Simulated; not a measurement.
Computed results, one entry a study.

**5-layer 1T-IrSSe (AA) in a perpendicular field**

The cell holds 15 atoms: 5 Se, 5 Ir and 5 S. Cell: a = 3.586 Å, b = 3.586 Å, c = 40.052 Å, α = 90.0°, β = 90.0°, γ = 120.0°. Regions: layer 1: 1T-IrSSe, 3 atoms (1 Se, 1 Ir and 1 S); layer 2: 1T-IrSSe, 3 atoms (1 Se, 1 Ir and 1 S); layer 3: 1T-IrSSe, 3 atoms (1 Se, 1 Ir and 1 S); layer 4: 1T-IrSSe, 3 atoms (1 Se, 1 Ir and 1 S); layer 5: 1T-IrSSe, 3 atoms (1 Se, 1 Ir and 1 S). Vacuum lies along c.

* method: plane-wave DFT, PBE-D3(BJ), built-in PAW (and 1 further level or step)
* program: unnamed code
* settings of one run: cutoff 420 eV, 18×18×1 k-mesh, Fermi-Dirac occupations, smearing width 0.02585 eV, 5 layers, stack 5-layer 1T-IrSSe (AA), PAW set soft 2
* cost: 9 runs, 61 min in all on 4 threads of Arm Neoverse V2, shared host (the runs of this entry)
* notes: The program’s warnings: xc potential rough in thin density. The first relaxation ran with spin and lost its moment, and the later runs have none; other magnetic states were not tried. Spin-orbit coupling is left out, which matters for the bands of elements this heavy.
* gap without field: none
* work function, upper face: 5.42 eV
* equivalent conductor thickness, atoms held: 24.2 Å

The induced dipole equals that of a perfect conductor 24.19 Å thick, while the outer atoms lie 22.05 Å apart. There is no gap over 0.03 eV, with or without the field.

[Hosts, paths, dates, database ids (printed as entryN), source tags and the programs' standing remarks are cut or masked in the printed files.]

[Maps of the electrostatic potential energy from the program leave out the sawtooth potential of an applied field or a dipole correction, so their vacuum need not be flat; planar profiles and work functions include it.]
